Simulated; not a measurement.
# Simulated STM of Cu(111)-(2x1)-S, hcp site, part 2 of 2

Wanted: filled- and empty-state images of Cu(111)-(2x1)-S, hcp site.

Plane-wave DFT, r2SCAN, built-in PAW (the session's first sound run).

So far, work function, upper face (eV): step 2 (relaxation) 5.58.

### Step 3. Band densities for the images (continued)

Band density in the ca plane at fractional y = 0.666, with atoms of Cu and S within 0.2 Å of it.

Ten steps, logarithmic in the rise over the least value, from '0' (0.0 Å⁻³) to '9' (5.1 Å⁻³), each cell a mean:
```
01111000111013542101110000000000000000000000
01110000000026984100000000000000000000000000
00100000000027984100000000000000000000000000
01111000111014652101110000000000000000000000
11222001221001221011210000000000000000000000
12332102332100000012320000000000000000000000
11232101221001211012210122110000000000000000
01111000110014552001101233320000000000000000
00000000000037984100001333321000000000000000
00000000000037984100002321321000000000000000
01111000110024652101101333321000000000000000
11222101221011221012211233210000000000000000
12332102332000110012321122100000000000000000
11232101221001111012210000000000000000000000
```
Columns run along c (16.0 Å, from fractional 0.30 to 0.94 of the cell), rows up along a (5.1 Å). Atoms in or near the plane, at fractional coordinates: Cu at (0.50, 0.33), Cu at (0.50, 0.83), S at (0.65, 0.29).

By hand: a state at energy E under a flat barrier decays with κ = 0.512 √(barrier in eV) Å⁻¹. For the window at +0.3 V the mean barrier is 5.54 − (+0.15) = 5.39 eV, so κ = 1.19 Å⁻¹ for states at the zone centre; the fit gives 1.36 Å⁻¹. It is larger, as for states with momentum along the surface, which decay faster.

Over the biases and setpoints the corrugation runs from 0.36 to 1.1 Å.

### Step 4. Varying the input

A run with a changed input: it repeats the earlier run that gave the images with kpoints.mp_grid.grid from [12, 30, 1] to [4, 7, 1]; its output block differs too.

Input file input.yaml:

```yaml
crystal:
  lattice:
    - [5.1053109602, 0.0, 0.0]
    - [1.27632774, 2.2106644929, 0.0]
    - [0.0, 0.0, 25.1683128049]
  atoms:
    - { symbol: Cu, position: [0.0, 0.0, 0.3377262539] }
    - { symbol: Cu, position: [0.5, 0.0, 0.3377262539] }
    - { symbol: Cu, position: [0.16666667, 0.33333333, 0.420538101] }
    - { symbol: Cu, position: [0.66666667, 0.33333333, 0.420538101] }
    - { symbol: Cu, position: [0.3344479765, 0.6655520235, 0.5011959394] }
    - { symbol: Cu, position: [0.8311680101, 0.6688319899, 0.5016062042] }
    - { symbol: Cu, position: [-0.0071802982, 0.0071802982, 0.5813260594] }
    - { symbol: Cu, position: [0.5065635876, -0.0065635876, 0.58443314] }
    - { symbol: S, position: [0.2946548602, 0.7053451398, 0.6524499008] }
kpoints:
  mp_grid: { grid: [4, 7, 1] }
hamiltonian:
  xc: r2scan
scf:
  occupations: { method: fermi_dirac, width: 0.05 }
  convergence: { dr2_threshold: 1.0e-09 }
  n_extra_bands: 20
efield:
  axis: 3
  dipole_correction: true
  ramp_position: 0.97
  ramp_width: 0.06
output:
  band_densities: [{ e_range: [-1.0, 0] }, { e_range: [0, 1.0] }]
  write_potential: true
  write_density: true
  volumetric_format: npy
```

Started as:

```console
$ dft run input.yaml --threads 4 --pin off --max-ram 6144MiB --backend cpu --events-out ev --progress --plain --runs-dir out
```

The job ended after 55 s (4 threads of Arm Neoverse V2, shared host; peak memory 1.8 GiB).

| quantity | this run | earlier run | difference |
| --- | --- | --- | --- |
| work function, upper face (eV) | 5.583 | 5.536 | 0.048 |
| work function, lower face (eV) | 4.742 | 4.818 | -0.076 |
| dipole along the normal (e·Å) | -0.05249 | -0.04478 | -0.0077 |
| decay constant at -1 V (Å⁻¹) | 1.467 | 1.453 | 0.013 |
| corrugation at -1 V, setpoint from 2.5 Å (Å) | 1.179 | 1.057 | 0.12 |
| decay constant at +1 V (Å⁻¹) | 1.267 | 1.320 | -0.054 |
| corrugation at +1 V, setpoint from 2.5 Å (Å) | 0.7908 | 0.9272 | -0.14 |

What moves beyond 0.01 in its unit (for the dipole 0.5 % and 5e-5 e·Å, for corrugations under 0.1 Å a tenth of their size): dipole along the normal (-0.00771 e·Å), corrugation at +1 V, setpoint from 2.5 Å (-0.136 Å), corrugation at -1 V, setpoint from 2.5 Å (+0.122 Å), work function, lower face (-0.076 eV) and decay constant at +1 V (-0.0535 Å⁻¹), among others.

The change shows in the results, which are not taken further.

### Step 5. The same run with other settings

Another changed input: it repeats the earlier run that gave the images with kpoints.mp_grid.grid from [12, 30, 1] to [10, 24, 1]; its output block differs too.

input.yaml: that of step 4 with these lines changed.

```diff
@@ -16,3 +16,3 @@
 kpoints:
-  mp_grid: { grid: [4, 7, 1] }
+  mp_grid: { grid: [10, 24, 1] }
 hamiltonian:
```

Wall time 6.7 min (4 threads); peak memory 4.7 GiB.

| quantity | this run | earlier run | difference |
| --- | --- | --- | --- |
| work function, upper face (eV) | 5.567 | 5.536 | 0.031 |
| work function, lower face (eV) | 4.829 | 4.818 | 0.011 |
| dipole along the normal (e·Å) | -0.04601 | -0.04478 | -0.0012 |
| decay constant at -1 V (Å⁻¹) | 1.450 | 1.453 | -0.0039 |
| corrugation at -1 V, setpoint from 2.5 Å (Å) | 1.021 | 1.057 | -0.036 |
| decay constant at +1 V (Å⁻¹) | 1.328 | 1.320 | 0.0076 |
| corrugation at +1 V, setpoint from 2.5 Å (Å) | 0.9360 | 0.9272 | 0.0087 |

What moves beyond 0.01 in its unit (for the dipole 0.5 % and 5e-5 e·Å, for corrugations under 0.1 Å a tenth of their size): dipole along the normal (-0.00123 e·Å), corrugation at -1 V, setpoint from 2.5 Å (-0.0358 Å), work function, upper face (+0.031 eV) and work function, lower face (+0.0113 eV).

The change shows in the results, which are not taken further.

### Step 6. Outcome

| Property | Result |
| --- | --- |
| work function | 5.54 eV |
| filled states, sample bias -0.3 V, setpoint the mean density at 2.5 Å | corrugation 1.1 Å, highest over S |
| filled states, sample bias -0.3 V, setpoint the mean density at 4 Å | corrugation 0.46 Å, highest over S |
| filled states, sample bias -1 V, setpoint the mean density at 2.5 Å | corrugation 1.1 Å, highest over S |
| filled states, sample bias -1 V, setpoint the mean density at 4 Å | corrugation 0.46 Å, highest over S |
| filled states, sample bias -2 V, setpoint the mean density at 2.5 Å | corrugation 0.90 Å, highest over S |
| filled states, sample bias -2 V, setpoint the mean density at 4 Å | corrugation 0.39 Å, highest over S |
| empty states, sample bias +0.3 V, setpoint the mean density at 2.5 Å | corrugation 1.0 Å, highest over S |
| empty states, sample bias +0.3 V, setpoint the mean density at 4 Å | corrugation 0.46 Å, highest over S |
| empty states, sample bias +1 V, setpoint the mean density at 2.5 Å | corrugation 0.93 Å, highest over S |
| empty states, sample bias +1 V, setpoint the mean density at 4 Å | corrugation 0.38 Å, highest over S |
| empty states, sample bias +2 V, setpoint the mean density at 2.5 Å | corrugation 0.88 Å, highest over S |
| empty states, sample bias +2 V, setpoint the mean density at 4 Å | corrugation 0.36 Å, highest over S |

What this shows: The bright spots lie over S in the filled states and over S in the empty states, with corrugations from 0.36 to 1.1 Å. Between 3 and 5 Å the density falls as exp(−2κz) with κ from 1.28 to 1.47 Å⁻¹, so the current drops by a factor of 13 to 19 per ångström. The Tersoff-Hamann model takes an s-wave tip and leaves out forces between tip and sample. Images nearer than 3 Å are at the edge of what it can describe. The in-plane cell was held at the value typed in, not relaxed.

[Logs are printed without paths, hosts, clocks, repeated set-up lines and the standing remarks that a program may print on its own settings, such as how far it seeks lower states.]

[Hosts, paths, dates, database ids (printed as entryN), source tags and the programs' standing remarks are cut or masked in the printed files.]
